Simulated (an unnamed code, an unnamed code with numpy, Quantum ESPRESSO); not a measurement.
# Ag3TeBr (invented, antiperovskite type): band edges in two programs, part 4 of 4

How far can the band-edge numbers of Ag3TeBr (invented, antiperovskite type) be trusted? Compute them twice, with different programs.

Quantum ESPRESSO 7.5 and the unnamed code; DFT PBE, scalar-relativistic, plane waves, SSSP efficiency pseudopotentials (the session's first sound run).

So far. Step 4 (Effective masses, Quantum ESPRESSO): The refined gap is 1.271 eV, within a few meV of the value on the ground-state mesh. Spin–orbit coupling is left out, and with these heavy atoms it can move the edges and change the masses. Step 6 (Deformation potentials, Quantum ESPRESSO): One per cent more volume, by uniform scaling, moves the gap of 1.27 eV by -30 meV.

In doubt: the program warns that the response may not be converged on this k-mesh (step 11), which bears on the force constants and all frequencies.

## Step 7: Bands over the whole zone, the unnamed code

This step: DFT PBE, scalar-relativistic, plane waves, PAW; PAW set soft_1 (unnamed code).

input.yaml

```yaml
crystal:
  lattice:
    - [5.369742686, 0.0, 0.0]
    - [0.0, 5.369742686, 0.0]
    - [0.0, 0.0, 5.369742686]
  atoms:
    - { symbol: Br, position: [0.0, 0.0, 0.0] }
    - { symbol: Te, position: [0.5, 0.5, 0.5] }
    - { symbol: Ag, position: [0.5, 0.5, 0.0] }
    - { symbol: Ag, position: [0.5, 0.0, 0.5] }
    - { symbol: Ag, position: [0.0, 0.5, 0.5] }
kpoints:
  mp_grid: { grid: [6, 6, 6] }
  band_path:
    path:
      - [[0.0, 0.0, 0.0], [0.0, 0.5, 0.0], [0.5, 0.5, 0.0], [0.0, 0.0, 0.0], [0.5, 0.5, 0.5], [0.0, 0.5, 0.0]]
      - [[0.5, 0.5, 0.5], [0.5, 0.5, 0.0]]
    npoints: 8
hamiltonian:
  xc: pbe
  pseudopotentials: { kind: paw, paw: { folder: soft_1 } }
scf:
  occupations: { method: gaussian, width: 0.01 }
  n_extra_bands: 11
output:
  eigenvalues: true
  boltztrap: { nscf_kmesh: [10, 10, 10] }
checkpoint:
  read: start.run
  write: ck
  compress: false
  write_wavefunctions: false
  write_every: 100000
```

The run is started by

```
$ dft run input.yaml --threads 4 --pin off --max-ram 9216MiB --backend cpu --events-out ev --progress --plain --runs-dir out
```

Numbers of over 12 decimals in the logs are rounded to 6 here.

Output:

```text
Warning: checkpoint.read: basis.xc_grid differs: saved 2, current 1 (points along each axis for each point of the dense box; where the key is left out runs that use forces, runs that use the stress, dielectric runs by a finite field, finite-displacement phonons, runs of phonons.displacement_patterns under a GGA or a meta-GGA, phonons by method: dfpt, dielectric runs by the response, runs on support functions, runs on [...]
[...]
--- Band table (eV; the first three rows and the last of 20) ---
  k-point 0: bands = [... 36 lower, 3.6808, 5.5113, 5.5113, 5.5113, 7.4162, 8.0924, 8.0924, 13.4928, ... 7 higher]
  k-point 1: bands = [... 36 lower, 4.0401, 5.3562, 5.5267, 5.5267, 7.8723, 8.1456, 8.6555, 12.7480, ... 7 higher]
  k-point 2: bands = [... 36 lower, 4.4679, 5.1710, 5.5329, 5.5329, 8.2690, 8.3802, 10.3170, 11.8595, ... 7 higher]
  k-point 19: bands = [... 36 lower, 4.8939, 5.2783, 5.2783, 5.2783, 10.1277, 10.1277, 10.1277, 12.5480, ... 7 higher]
[key lines of the parts left out:]
SCF converged after 3 iterations
Free energy (F): -32534.894221 eV
Fermi energy:    6.781262 eV
```

Run time: 8.8 s. Hardware: 4 threads of Intel Xeon Platinum 8488C (Sapphire Rapids), shared host; peak memory 0.64 GiB; 33 s of CPU time.

This step gave:

| Quantity | Value |
| --- | --- |
| free energy | -32534.8942 eV |
| energy per atom | -6506.9788 eV |
| volume per atom | 30.97 Å³/atom |
| gap on the ground-state mesh | 1.270 eV |
| direct gap on the ground-state mesh | 1.622 eV |

Electronic bands along the path, in eV, zero at the Fermi level of the run; v1 is the highest filled band, c1 the lowest empty one:

| point | v4 | v3 | v2 | v1 | c1 | c2 | c3 | c4 |
| --- | --- | --- | --- | --- | --- | --- | --- | --- |
| Γ | -3.10 | -1.27 | -1.27 | -1.27 | 0.64 | 1.31 | 1.31 | 6.71 |
| halfway | -2.52 | -1.53 | -1.25 | -1.25 | 1.37 | 1.42 | 2.63 | 5.48 |
| X | -2.11 | -1.68 | -1.27 | -1.27 | 1.56 | 1.83 | 4.59 | 4.73 |
| halfway | -1.82 | -1.18 | -1.02 | -0.90 | 1.34 | 2.93 | 3.10 | 4.79 |
| M | -1.54 | -1.10 | -0.64 | -0.64 | 0.99 | 1.91 | 4.45 | 4.45 |
| halfway | -2.16 | -1.30 | -1.20 | -0.95 | 1.38 | 2.77 | 2.84 | 3.99 |
| Γ | -3.10 | -1.27 | -1.27 | -1.27 | 0.64 | 1.31 | 1.31 | 6.71 |
| halfway | -2.21 | -1.09 | -1.09 | -0.90 | 2.88 | 2.88 | 2.92 | 3.63 |
| R | -1.89 | -1.50 | -1.50 | -1.50 | 3.35 | 3.35 | 3.35 | 5.77 |
| halfway | -1.64 | -1.55 | -0.82 | -0.81 | 2.80 | 2.91 | 3.04 | 3.64 |
| X | -2.11 | -1.68 | -1.27 | -1.27 | 1.56 | 1.83 | 4.59 | 4.73 |
| jump to R | -1.89 | -1.50 | -1.50 | -1.50 | 3.35 | 3.35 | 3.35 | 5.77 |
| halfway | -1.53 | -1.53 | -0.94 | -0.94 | 2.63 | 2.76 | 3.72 | 3.72 |
| M | -1.54 | -1.10 | -0.64 | -0.64 | 0.99 | 1.91 | 4.45 | 4.45 |

The path shows an indirect gap of 1.27 eV (valence top at M, conduction bottom at Γ). The least direct gap is 1.62 eV.

## Step 8: Effective masses, the unnamed code

input.yaml, the sections that differ from step 7:

```yaml
kpoints:
  mp_grid: { grid: [6, 6, 6] }
output:
  eigenvalues: true
  eigenstates:
    kpoints:
      - [0.0, 0.0, 0.0]
      - [0.006836969, 0.0, 0.0]
      - [0.0, 0.006836969, 0.0]
      - [0.0, 0.0, 0.006836969]
      - [0.004834467, 0.004834467, 0.0]
      - [0.004834467, -0.004834467, 0.0]
      - [0.004834467, 0.0, 0.004834467]
      - [0.004834467, 0.0, -0.004834467]
      [... 204 more points cut here ...]
# crystal, hamiltonian, scf, checkpoint: as in step 7
```

Output:

```text
[...]
Crystal: 5 atoms, lattice volume = 154.832 Å³
Basis set: ecut = 420 eV, 2969 PW (Γ)
Bands: 51, of which v1, the nominal top of the filled ones, is band 40 counted from 1 (39 counted from 0)
Symmetry: 48 space group operations
[...]
k-points: 20 of 216
[...]
--- Band table (eV; the first three rows and the last of 20) ---
  k-point 0: bands = [... 36 lower, 3.6808, 5.5113, 5.5113, 5.5113, 7.4162, 8.0924, 8.0924, 13.4928, ... 7 higher]
  k-point 1: bands = [... 36 lower, 4.0401, 5.3562, 5.5267, 5.5267, 7.8723, 8.1456, 8.6555, 12.7480, ... 7 higher]
  k-point 2: bands = [... 36 lower, 4.4679, 5.1710, 5.5329, 5.5329, 8.2690, 8.3802, 10.3170, 11.8595, ... 7 higher]
  k-point 19: bands = [... 36 lower, 4.8939, 5.2783, 5.2783, 5.2783, 10.1277, 10.1277, 10.1277, 12.5480, ... 7 higher]
[key lines of the parts left out:]
SCF converged after 3 iterations
Free energy (F): -32534.894221 eV
Fermi energy:    6.781262 eV
```

Run time: 18 s. Hardware: 4 threads; peak memory 1.1 GiB; 70 s of CPU time.

This step gave:

```
gap                             : 1.27 eV
least direct gap at the extrema : 1.622 eV
```

Principal masses from central differences at 0.008 and 0.03 1/Å; none where several bands meet, where no mass tensor could be fitted or where the gap at the point is too small for a parabola. Band extrema:

| band | point | k1 | k2 | k3 | valleys in the zone | degeneracy | E - E_VBM (eV) | direct gap there (eV) | m1 (m_e) | m2 (m_e) | m3 (m_e) | DOS mass of one valley (m_e) | conductivity mass (m_e) | non-parabolicity (1/eV) |
| --- | --- | --- | --- | --- | --- | --- | --- | --- | --- | --- | --- | --- | --- | --- |
| conduction | Γ | 0 | 0 | 0 | 1 | 1 | 1.27 | 1.905 | 0.212 | 0.212 | 0.212 | 0.212 | 0.212 | - |
| conduction | M | 0 | -0.5 | -0.5 | 3 | 1 | 1.622 | 1.622 | 0.148 | 0.753 | 0.753 | 0.438 | 0.318 | - |
| valence | M | 0 | -0.5 | -0.5 | 3 | 2 | 0 | 1.622 | - | - | - | - | - | - |
| valence | Γ-R 0.62 | 0.3117 | 0.3117 | 0.3117 | 8 | 1 | -0.1314 | 3.889 | 0.404 | 6.86 | 6.86 | 2.67 | 1.09 | - |

Cartesian directions of the cell. Directional masses, by row:

| band | point | branch from the edge | offset from the edge (eV) | m along 100 (m_e) | m along 010 (m_e) | m along 001 (m_e) | m along 110 (m_e) | m along 101 (m_e) | m along 011 (m_e) | m along 111 (m_e) |
| --- | --- | --- | --- | --- | --- | --- | --- | --- | --- | --- |
| conduction | Γ | 1 | 0 | 0.212 | 0.212 | 0.212 | 0.212 | 0.212 | 0.212 | 0.212 |
| conduction | M | 1 | 0 | 0.148 | 0.755 | 0.755 | 0.247 | 0.247 | 0.758 | 0.317 |
| valence | M | 1 | 0 | 1.04 | 1.29 | 1.29 | 1.17 | 1.17 | 1.97 | 1.52 |
| valence | M | 2 | 0 | 1.04 | 0.534 | 0.534 | 0.714 | 0.714 | 0.468 | 0.573 |
| valence | Γ-R 0.62 | 1 | 0 | 1.09 | 1.09 | 1.09 | 0.589 | 0.589 | 0.589 | 0.404 |

The refined gap is 1.270 eV, within a few meV of the value on the ground-state mesh. Spin–orbit coupling is left out, and with these heavy atoms it can move the edges and change the masses.

## Step 9: Transport from the interpolated bands, the unnamed code

This step: DFT PBE, scalar-relativistic, plane waves, PAW; PAW set soft_1 (unnamed code with numpy post-processing).

This step gave:

| Property | Result |
| --- | --- |
| hole density-of-states mass at 300 K | 3.82 m_e, all valleys |
| gap used | 1.27 eV |

Mean of the diagonal. Table of Seebeck coefficient by n-type doping:

| n-type doping (cm^-3) | 300 K (μV/K) | 600 K (μV/K) | 900 K (μV/K) |
| --- | --- | --- | --- |
| 1.0e17 | -489 | -590 | -623 |
| 1.0e18 | -294 | -392 | -480 |
| 3.0e18 | -206 | -301 | -389 |
| 1.0e19 | -123 | -207 | -293 |
| 3.0e19 | -68.4 | -138 | -220 |
| 1.0e20 | -44.7 | -107 | -173 |
| 3.0e20 | -57.8 | -105 | -152 |
| 1.0e21 | -37.6 | -79.4 | -118 |

Mean of the diagonal. The Seebeck coefficient by p-type doping:

| p-type doping (cm^-3) | 300 K (μV/K) | 600 K (μV/K) | 900 K (μV/K) |
| --- | --- | --- | --- |
| 1.0e17 | 878 | 996 | 162 |
| 1.0e18 | 679 | 798 | 822 |
| 3.0e18 | 585 | 703 | 747 |
| 1.0e19 | 482 | 600 | 645 |
| 3.0e19 | 388 | 505 | 551 |
| 1.0e20 | 290 | 403 | 448 |
| 3.0e20 | 208 | 312 | 354 |
| 1.0e21 | 138 | 217 | 252 |

The hot, lightly doped rows show conduction by both carriers. Its onset is set by the gap, which a semilocal level does not get right.

Settings: bands on 10×10×10 points, 416 star functions (5 a point), sums on 70×70×70; no shift of the gap.

The thermal density-of-states mass of electrons, 0.21 mₑ, agrees with 0.21 mₑ from the curvature and the valley count.

## Step 10: Deformation potentials, the unnamed code

This step gave:

| Item | Value |
| --- | --- |
| bulk modulus | 31.2 GPa |
| conduction volume potential | -5.146 eV, from the deepest semicore band |
| valence volume potential | -2.039 eV, from the deepest semicore band |
| C11 | 70.9 GPa |
| C12 | 11.4 GPa |
| C44 | -1.1 GPa |
| effective acoustic potentials | 5.15 eV, electrons, as the scattering model takes them: the volume part, with a shear part where a uniaxial potential or b and d were obtained; below cubic symmetry the r.m.s. over the strain directions that were run, each counted once |
| volume deformation potential of the gap | -3.107 eV, dE_gap/dlnV |
| pressure coefficient of the gap | 99.4 meV/GPa |

Central differences at +-0.005; hydro per unit volume strain; trig: xy = yz = xz; mean over a degenerate set; potential at the nuclei: smooth potential under a Gaussian of 0.2 Å, mean over atoms; neither reference gives absolute potentials. Deformation, by row:

| strain | band | point | kx (Å⁻¹) | ky (Å⁻¹) | kz (Å⁻¹) | dE/d(strain), from the electrostatic potential at the nuclei (eV) | the same from the deepest semicore band (eV) | lowest branch less the mean (eV) | highest branch less the mean (eV) |
| --- | --- | --- | --- | --- | --- | --- | --- | --- | --- |
| hydro | conduction | Γ | 0 | 0 | 0 | -4.899 | -5.146 | - | - |
| hydro | conduction | M | 0 | -0.585 | -0.585 | -2.548 | -2.795 | - | - |
| hydro | valence | M | 0 | -0.585 | -0.585 | -1.792 | -2.039 | 0 | 0 |
| zz | conduction | Γ | 0 | 0 | 0 | -4.895 | -6.094 | - | - |
| zz | conduction | M | 0 | -0.585 | -0.585 | -1.124 | -2.323 | - | - |
| zz | conduction | M | -0.585 | -0.585 | 0 | -5.394 | -6.594 | - | - |
| zz | valence | M | 0 | -0.585 | -0.585 | -1.226 | -2.426 | -1.264 | 1.264 |
| zz | valence | M | -0.585 | -0.585 | 0 | -2.916 | -4.115 | 0 | 0 |
| trig | conduction | Γ | 0 | 0 | 0 | 0.015 | 0.014 | - | - |
| trig | conduction | M | 0 | -0.585 | -0.585 | 0.014 | 0.013 | - | - |
| trig | valence | M | 0 | -0.585 | -0.585 | 0.004 | 0.003 | -0.668 | 0.668 |

One per cent more volume, by uniform scaling, moves the gap of 1.27 eV by -31 meV.

## Step 11: Zone-centre phonons and dielectric response, the unnamed code

The response to fields and displacements at Γ gives ε∞, the Born charges and the optical modes.

This step: DFT PBE, scalar-relativistic, plane waves, PAW; PAW set soft_1 (unnamed code).

input.yaml, the sections that differ from step 8:

```yaml
scf:
  occupations: { method: fixed }
output:
  eigenvalues: true
phonons:
  method: dfpt
  dielectric: true
  rigid_motions: translations
# crystal, kpoints, hamiltonian: as in step 8
# checkpoint: removed
```

Output:

```text
[...]
Crystal: 5 atoms, lattice volume = 154.832 Å³
Basis set: ecut = 420 eV, 2969 PW (Γ), exchange–correlation on 72×72×72 points (8 copies of the dense FFT grid, shifted against one another)
Bands: 48, of which v1, the nominal top of the filled ones, is band 40 counted from 1 (39 counted from 0)
Symmetry: 48 space group operations
k-points: 80 of 216 (irreducible under 2 space group operations, time reversal used)
[...]
SCF iter   1: F=—  HF=-32535.069584 eV  |F-HF|=—  |Δ(HF+E_count)|=         —  Δρ=1.78e-2  dr2=9.16e-1  ethr=3.10e-3  ⟨swp⟩=5.1  Hψ=13443  notcnv=0  defer=451
[...]
SCF iter  11: F=-32534.894173 eV  HF=-32534.894173 eV  |F-HF|=4.37e-11  |Δ(HF+E_count)|=   2.05e-9  Δρ=1.44e-7  dr2=3.67e-11  ethr=1.00e-12  ⟨swp⟩=16.4  Hψ=29587  notcnv=0
SCF 1 converged in 11 iterations: F = -32534.894173 eV  dr2 = 3.67e-11
[...]
DFPT response loops at Γ: preconditioner auto → Resta (q_TF=auto, 2.444 Å⁻¹)  ε∞=6.9 (no band partly filled); β = 1.00, the filter's whole step (`scf.mixing.beta` (0.50) is not read by the response loops at its default; to damp them type it under 1.00, their step now; it binds the ground state too); Broyden in place of MSR1
── the response to a field inside a basis, on 6×6×6 k-points: an SCF that follows is theirs, and a resumed run solves both again ──
Bands: 41, of which v1, the nominal top of the filled ones, is band 40 counted from 1 (39 counted from 0)
k-points: 10 of 216
[...]
Eigensolver: Dense (10 Hₖ)
SCF iter   1: F=—  HF=-32534.734250 eV  |F-HF|=—  |Δ(HF+E_count)|=         —  Δρ=3.36e-4  dr2=6.75e-5  ethr=1.00e-1
[...]
SCF iter   5: F=-32534.734276 eV  HF=-32534.734276 eV  |F-HF|=5.74e-8  |Δ(HF+E_count)|=   2.39e-7  Δρ=4.15e-6  dr2=4.02e-8  ethr=4.03e-10
SCF 1 converged in 5 iterations: F = -32534.734276 eV  dr2 = 4.02e-8
[...]
WARN: field response: ε∞ stands inside a basis, on 6×6×6 points; the force constants stand on the 6×6×6 k-mesh, whose period is 12.79 times the interband length at k = (0.0000, -0.5000, -0.5000), direct gap 1.622 eV, under 14: take them and everything formed from them as unconverged, and compare with a denser kpoints.mp_grid
SCF converged after 11 iterations
Free energy (F): -32534.894173 eV
[...]
Internal energy: -32534.894173 eV  (E = F + TS)
E sigma→0 (E₀):  -32534.894173 eV
Fermi energy:    6.146194 eV
[...]
--- Band table (eV; the first three rows and the last of 80) ---
  k-point 0: bands = [... 36 lower, 3.6808, 5.5113, 5.5113, 5.5113, 7.4161, 8.0924, 8.0924, 13.4928, ... 4 higher]
  k-point 1: bands = [... 36 lower, 4.0401, 5.3562, 5.5267, 5.5267, 7.8723, 8.1456, 8.6555, 12.7480, ... 4 higher]
  k-point 2: bands = [... 36 lower, 4.4679, 5.1710, 5.5328, 5.5328, 8.2690, 8.3801, 10.3169, 11.8595, ... 4 higher]
  k-point 79: bands = [... 36 lower, 4.8939, 5.2783, 5.2783, 5.2783, 10.1277, 10.1277, 10.1277, 12.5480, ... 4 higher]
--- Phonons (Γ-DFPT): 4 representative perturbations + reference, on 80 of 216 k-points (Σ response iterations 13) ---
  k mesh reduced under 2 symmetry operations, with k and −k counted as one. Each operation leaves every solved perturbation unchanged. A smaller set is not considered because the run solves the response to a homogeneous field
  ASR residual: 1.711e-4 → 0.000e0 eV/Å²; symmetrization residual: 2.921e-5 eV/Å²
  ASR residual per site (eV/Å²): 5.05e-6 1.71e-4 9.65e-5 9.65e-5 9.65e-5
  Γ frequencies (cm⁻¹): -68.87 -68.87 -68.87 -53.39 -53.39 -53.39 -28.28 -28.28 -28.28 0.00 0.00 0.00 195.03 195.03 195.03
  ε∞ (high-frequency dielectric tensor):
        6.579879    -0.000000     0.000000
       -0.000000     6.579879     0.000000
        0.000000     0.000000     6.579879
  softest optical mode at Γ: -68.87 cm⁻¹; the repairs (sum rule, projections) moved no ω² at Γ by more than (1.36 cm⁻¹)²
  Born effective charges Z* (e; rows j = field, columns β = displacement):
    site 0:
        -2.08562    0.00000   -0.00000
         0.00000   -2.08562   -0.00000
         0.00000   -0.00000   -2.08562
    site 1:
        -0.99899    0.00000    0.00000
        -0.00000   -0.99899   -0.00000
        -0.00000    0.00000   -0.99899
    site 2:
         0.92292    0.00000   -0.00000
        -0.00000    0.92292   -0.00000
        -0.00000   -0.00000    1.23876
    site 3:
         0.92292   -0.00000   -0.00000
        -0.00000    1.23876   -0.00000
        -0.00000   -0.00000    0.92292
    site 4:
         1.23876    0.00000   -0.00000
         0.00000    0.92292    0.00000
        -0.00000   -0.00000    0.92292
  Z* charge neutrality: 2.785e-3 e pre-enforcement
  solved inside a basis spanned on kpoints, on 6×6×6 k-points, its susceptibility summed on 10×10×10: ε∞ is read to err by 2.3e-2, Z* by 2.9e-2 e (field_mesh: kpoints solves on kpoints); Z* is corrected for what the basis lacks
  optical modes at Γ without the LO–TO term, one row a degenerate level:
      ω (cm⁻¹)  modes    IR ((D/Å)²/amu)
        -68.87      3             3.1971
        -53.39      3             0.0000
        -28.28      3             1.8854
        195.03      3             1.3043
  optical modes at Γ + LO–TO along q̂ = [1.0000, 0.0000, 0.0000]:
      ω (cm⁻¹)  modes    IR ((D/Å)²/amu)
        -68.87      2             2.1314
        -57.46      1             0.3718
        -53.39      3             0.0000
        -28.28      2             1.2569
         34.96      1             1.2401
        195.03      2             0.8695
        197.56      1             0.5170
  optical modes at Γ + LO–TO along q̂ = [0.0000, 1.0000, 0.0000]:
      ω (cm⁻¹)  modes    IR ((D/Å)²/amu)
        -68.87      2             2.1314
        -57.46      1             0.3718
        -53.39      3             0.0000
        -28.28      2             1.2569
         34.96      1             1.2401
        195.03      2             0.8695
        197.56      1             0.5170
  optical modes at Γ + LO–TO along q̂ = [0.0000, 0.0000, 1.0000]:
      ω (cm⁻¹)  modes    IR ((D/Å)²/amu)
        -68.87      2             2.1314
        -57.46      1             0.3718
        -53.39      3             0.0000
        -28.28      2             1.2569
         34.96      1             1.2401
        195.03      2             0.8695
        197.56      1             0.5170
```

It took 1.7 min on 4 threads; peak memory 2.4 GiB; 6.2 min of CPU time.

Reading the cycles: dr2 is the Hartree energy of the density residual (eV), the measure of convergence; HF is the Harris–Foulkes estimate of the energy, which meets the free energy F at convergence.

Numbers from this step:

```yaml
vbm_k: 0, -0.5, -0.5
cbm_k: 0, 0, 0
eps_static_absent: unstable_at_gamma
point_group: m-3m
```

ε∞:

```
6.58 0.00 0.00
0.00 6.58 0.00
0.00 0.00 6.58
```

Born charge (rows field, columns displacement) (e), principal values of the symmetric part by kind of site:

| atom | atoms with these values | low | middle | high | mean |
| --- | --- | --- | --- | --- | --- |
| Br1 | 1 | -2.09 | -2.09 | -2.09 | -2.09 |
| Te2 | 1 | -1.00 | -1.00 | -1.00 | -1.00 |
| Ag3 | 3 | 0.92 | 0.92 | 1.24 | 1.03 |

In full for Te2:

```
-1.00  0.00  0.00
 0.00 -1.00  0.00
 0.00  0.00 -1.00
```

Transverse modes. Infrared lines, with heights relative to the strongest:

| position (cm⁻¹) | label | IR intensity ((D/A)^2/amu), degenerate modes summed, relative |
| --- | --- | --- |
| -69 | T1u | 100 |
| -53 | T2u | 0.0 |
| -28 | T1u | 59 |
| 195 | T1u | 41 |

The ε∞ is isotropic, 6.58. Mean Born charge (rows field, columns displacement): Br1 -2.09, Te2 -1.00, Ag3 1.03 e.

## Step 12: Results

| Property | Result |
| --- | --- |
| gap | 1.27 (Quantum ESPRESSO), 1.27 (unnamed code) eV |
| electron conductivity mass | 0.211 (Quantum ESPRESSO), 0.212 (unnamed code) mₑ |
| Seebeck, n-type 1e19 cm⁻³, 300 K | -122 (Quantum ESPRESSO), -123 (unnamed code) µV/K |
| Seebeck, p-type 1e19 cm⁻³, 300 K | 481 (Quantum ESPRESSO), 482 (unnamed code) µV/K |
| volume deformation potential of the gap | -3.03 (Quantum ESPRESSO), -3.11 (unnamed code) eV |
| pressure coefficient of the gap | 93.1 (Quantum ESPRESSO), 99.4 (unnamed code) meV/GPa |
| bulk modulus | 32.6 (Quantum ESPRESSO), 31.2 (unnamed code) GPa |
| C44 | -1.5 (Quantum ESPRESSO), -1.1 (unnamed code) GPa |

The gaps differ by 1 meV. Among the quantities of the table that exceed 0.2 in their units, and the masses, the largest relative difference is in the C44 (27 %), and the median over these 8 is 1.7 %. The programs use different potentials, which explains part of the differences. Potentials of a single edge depend on each program's reference level, so only differences of edges are ranked here. The runs shown took, of CPU time, 7.9 min in the unnamed code, on shared hosts. The structure was relaxed in Quantum ESPRESSO beforehand. The strained runs behind the potentials are not shown. Semilocal functionals usually give gaps that are too small, and light masses that are too light along with them. Spin–orbit coupling is left out, which can shift and split bands of the heavier elements. The structure was built on a prototype and is not known to exist; its stability against other structures was not tested. A zone-centre mode is imaginary: this structure is unstable and would distort. An elastic constant combination is negative: this structure is mechanically unstable.

[Launcher and loader lines and one remark on files are left out of these logs.]

[Logs are printed without paths, hosts, clocks, repeated set-up lines and the standing remarks that a program may print on its own settings, such as how far it seeks lower states.]

[Hosts, paths, dates, database ids (printed as entryN), source tags and the programs' standing remarks are cut or masked in the printed files.]
